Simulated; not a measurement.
# Calculated records

Hf2NF2 MXene bilayer (AA) in a perpendicular field. The cell holds 10 atoms: 4 F, 4 Hf and 2 N. Cell: a = 3.248 Å, b = 3.248 Å, c = 30.060 Å, α = 90.0°, β = 90.0°, γ = 120.0°. Regions: layer 1: Hf2NF2 MXene, 5 atoms (2 F, 2 Hf and 1 N); layer 2: Hf2NF2 MXene, 5 atoms (2 F, 2 Hf and 1 N). Vacuum lies along c. The calculation used plane-wave DFT, PBE-D3(BJ), built-in PAW (and 1 further level or step), with cutoff 420 eV, 18×18×1 k-mesh, Fermi-Dirac occupations, smearing width 0.05 eV, 2 layers, stack Hf2NF2 MXene bilayer (AA), PAW set soft 2 in one of its runs. The gap without field is none and the work function, upper face is 3.22 eV. The equivalent conductor thickness, atoms held is 12.4 Å. It took 9 runs, 14 min in all on 4 threads of Intel Xeon Platinum 8488C (Sapphire Rapids), shared host (the runs of this entry). The induced dipole equals that of a perfect conductor 12.44 Å thick, while the outer atoms lie 12.06 Å apart. There is no gap over 0.03 eV, with or without the field. The program's warnings: xc potential rough in thin density. The first relaxation ran with spin and lost its moment, and the later runs have none; other magnetic states were not tried. Spin-orbit coupling is left out, which matters for the bands of elements this heavy. The MXene's terminations sit over the metal atoms of its far layer; the site over carbon or nitrogen, which some compounds prefer, was not run.

[Hosts, paths, dates, database ids (printed as entryN), source tags and the programs' standing remarks are cut or masked in the printed files.]

[Maps of the electrostatic potential energy from the program leave out the sawtooth potential of an applied field or a dipole correction, so their vacuum need not be flat; planar profiles and work functions include it.]
